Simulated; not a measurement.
# What other settings do to the phonons of AgCl(001) slab, 2 layers, part 2 of 2

Which inputs matter for the phonons of AgCl(001) slab, 2 layers, and which break the run?

DFT LDA, scalar-relativistic, plane waves, PAW; PAW set soft_1.

So far, highest frequency on the path or at a solved wavevector (cm⁻¹): step 3 (the dispersion) 212.

**4. Test: Anderson mixing at beta 1.5**

The change under test: Anderson mixing at beta 1.5. Strong mixing can keep the SCF from settling. Against the base run the input also has no q mesh and a cap on SCF iterations.

This step: DFT LDA, scalar-relativistic, plane waves, PAW.

Input file input.yaml:

```yaml
crystal:
  lattice:
    - [2.4765125079, 2.4765125079, 0.0]
    - [-2.4765125079, 2.4765125079, 0.0]
    - [0.0, 0.0, 31.138867113]
  atoms:
    - { symbol: Ag, position: [0.0, 0.0, 0.22859081] }
    - { symbol: Ag, position: [0.5, 0.5, 0.2780107932] }
    - { symbol: Cl, position: [0.5, 0.5, 0.1943477876] }
    - { symbol: Cl, position: [0.0, 0.0, 0.3122538156] }
  periodic: [true, true, false]
kpoints:
  mp_grid: { grid: [8, 8, 1] }
hamiltonian:
  xc: lda
  pseudopotentials: { kind: paw, paw: { folder: soft_1 }, xc_functional: pbe }
scf:
  occupations: { method: fixed }
  max_iter: 90
  mixing: { algorithm: anderson, beta: 1.5, ndim: 1, preconditioner: none }
output:
  eigenvalues: true
phonons:
  method: dfpt
```

Launch:

```sh
dft run input.yaml --threads 8 --pin off --max-ram 16384MiB --backend cpu --events-out ev --progress --plain --runs-dir out
```

Numbers of over 12 decimals in the logs are rounded to 6 here.

The program printed:

```text
Error: invalid value for `scf.mixing.beta`: must be finite and in (0, 1]; got 1.5
```

Wall time 0.02 s (8 threads of Arm Neoverse V1, shared host); peak memory 0.037 GiB.

The program refused the input before any cycle.

The program's message: “Error: invalid value for `scf.mixing.beta`: must be finite and in (0, 1]; got 1.5”

The fault put into the input: mixing far too strong.

**5. Test: cold smearing 0.2 eV**

The change under test: cold smearing 0.2 eV. Smearing changes how the states near the Fermi level or the gap screen a displacement. Against the base run the input also has a 2×2×1 q mesh.

This step: DFT LDA, scalar-relativistic, plane waves, PAW; PAW set soft_1.

input.yaml, the sections that differ from step 4:

```yaml
scf:
  occupations: { method: cold, width: 0.2 }
phonons:
  method: dfpt
  qmesh: [2, 2, 1]
  temperatures: { t_max: 1000, t_step: 50 }
  qpath:
    path: [[0.0, 0.0, 0.0], [0.0, 0.5, 0.0], [0.5, 0.5, 0.0], [0.0, 0.0, 0.0]]
    npoints: 10
  dielectric: false
# crystal, kpoints, hamiltonian, output: as in step 4
```

The program printed:

```text
[...]
Crystal: 4 atoms, lattice volume = 381.956 Å³
Basis set: ecut = 420 eV, 7429 PW (Γ), exchange–correlation on 48×48×432 points (8 copies of the dense FFT grid, shifted against one another)
Bands: 32, of which v1, the nominal top of the filled ones, is band 26 counted from 1 (25 counted from 0)
Symmetry: 16 space group operations
k-points: 15 of 64 (irreducible under 8 space group operations)
[...]
SCF iter   1: F=—  HF=-17006.234912 eV  |F-HF|=—  |Δ(HF+E_count)|=         —  Δρ=1.84e-2  dr2=2.30e0  ethr=3.10e-3  ⟨swp⟩=15.9  Hψ=3674  notcnv=0
[...]
SCF iter  11: F=-17005.591637 eV  HF=-17005.591637 eV  |F-HF|=3.64e-11  |Δ(HF+E_count)|=  1.46e-11  S|Δr|=   4.11e-8  Δρ=3.58e-8  dr2=6.96e-12  ethr=1.00e-12  ⟨swp⟩=24.0  Hψ=4177  notcnv=0
SCF 1 converged in 11 iterations: F = -17005.591637 eV  dr2 = 6.96e-12
[...]
SCF converged after 11 iterations
Stability not checked: this state was not tested for a lower state beside it, because cold or Methfessel-Paxton smearing, or corrected tetrahedra, fill the levels in a way that the test cannot read (fill_not_monotonic; see scf.lower_state_search)
Free energy (F): -17005.591637 eV
F+E_penalty+E_count: -17005.591635 eV  (lagrangian_ev)
[...]
Internal energy: -17005.591637 eV  (E = F + TS)
E sigma→0 (E₀):  -17005.591637 eV
Entropy (-TS):   0.000000 eV (0.000 meV/atom)
Fermi energy:    -5.981153 eV
Step filling:    the computed levels leave a gap of 1.3845 eV = 6.9 smearing widths at the electron count; against every level under it full and every level over it empty, smearing changes F+E_penalty+E_count by -4.65e-7 meV and its σ→0 estimate by -1.73e-5 meV
[...]
--- Band table (eV; the first three rows and the last of 15) ---
  k-point 0: bands = [... 22 lower, -8.5960, -7.2037, -7.0934, -7.0934, -5.4491, -3.1140, -0.5680 (-0.5682°), -0.3190 (-0.3241°), ... 2 higher]
  k-point 1: bands = [... 22 lower, -7.8390, -7.4785, -7.2616, -7.1401, -5.1216, -2.5100, -0.2752 (-0.2763°), -0.2239 (-0.2266°), ... 2 higher]
  k-point 2: bands = [... 22 lower, -8.1687, -7.4611, -7.2083, -7.1790, -4.4962, -1.2717, -0.5375 (-0.5375°), 0.2314 (0.2302°), ... 2 higher]
  k-point 14: bands = [... 22 lower, -7.2276, -7.2276, -7.1486, -7.1486, -3.4569, -3.4569, -1.1762, -1.1762, ... 2 higher]
  ° read free of the cell's end (the report's vacuum.weakly_bound_levels)
[...]
ASR residual: 3.611e-5 → 0.000e0 eV/Å²; symmetrization residual: 6.927e-6 eV/Å²
[...]
ASR residual per site (eV/Å²): 3.50e-5 3.61e-5 8.00e-6 8.74e-6
[...]
--- Phonons (arbitrary-q DFPT): 3 irreducible q on the 2×2×1 mesh ---
[...]
interpolated dispersion: 31 rows × 12 modes
[...]
```

Wall time 1.9 min (8 threads); peak memory 1.7 GiB.

This step gave:

- sum-rule residual before enforcement: 3.61e-5 eV/Å²
- highest frequency on the path or at a solved wavevector: 212.2 cm⁻¹

Frequencies (cm⁻¹) solved at each irreducible wavevector; negative means imaginary. Frequencies by wavevector, by row:

```
q in reciprocal lattice units  star  mode 1  mode 2  mode 3  mode 4  mode 10  mode 11  mode 12
                        0 0 0     1       0       0       0    39.8    134.9    194.8    209.6
                     0 -0.5 0     2   -73.4   -73.4    45.6    45.6      198    212.2    212.2
                  -0.5 -0.5 0     1      35      35    56.7    56.7    175.5    195.6    195.6
```

Without the LO-TO term. Patterns of degenerate modes are one choice out of their space. Modes at Γ, with each element's share of the kinetic energy:

```
mode  frequency (cm⁻¹)  symmetry  Ag %  Cl %
   1               0.0  acoustic    75    25
   2               0.0  acoustic    75    25
   3               0.0  acoustic    75    25
   4              39.8        Eg    58    42
   5              39.8        Eg    58    42
   6              82.1       A1g    97     3
   7              90.8        Eu    25    75
   8              90.8        Eu    25    75
   9             134.9        Eg    42    58
  10             134.9        Eg    42    58
  11             194.8       A2u    25    75
  12             209.6       A1g     3    97
```

With cold smearing 0.2 eV the modes at Γ move by less than 0.1 cm⁻¹.

**6. What came out**

| Item | Value |
| --- | --- |
| highest optical mode at the zone centre (no LO-TO term), base | 210 cm⁻¹ |
| lowest optical zone-centre mode, base | 39.8 cm⁻¹ |
| highest optical mode at the zone centre (no LO-TO term), cold smearing 0.2 eV | 210 cm⁻¹ |
| lowest optical zone-centre mode, cold smearing 0.2 eV | 39.8 cm⁻¹ |

In words: With Anderson mixing at beta 1.5 the run was refused at the start: mixing far too strong. With cold smearing 0.2 eV the modes at Γ move by less than 0.1 cm⁻¹. The base run itself has imaginary modes: it ran to its end, but the structure is not a minimum. In a sheet or slab the interpolated bending branch near Γ is rough, since the rotational sum rule isn't imposed. The interpolation holds no dipole term, so the longitudinal optical branches lack the steep rise from Γ that a polar sheet shows. Dielectric tensors refer to the cell with its vacuum. The PAW files were made for PBE and serve the other functionals too. The starting cell was built on a prototype and not taken from a measurement. These are harmonic frequencies at zero temperature: anharmonic shifts, linewidths and thermal expansion are left out.

[Logs are printed without paths, hosts, clocks, repeated set-up lines and the standing remarks that a program may print on its own settings, such as how far it seeks lower states.]

[Hosts, paths, dates, database ids (printed as entryN), source tags and the programs' standing remarks are cut or masked in the printed files.]
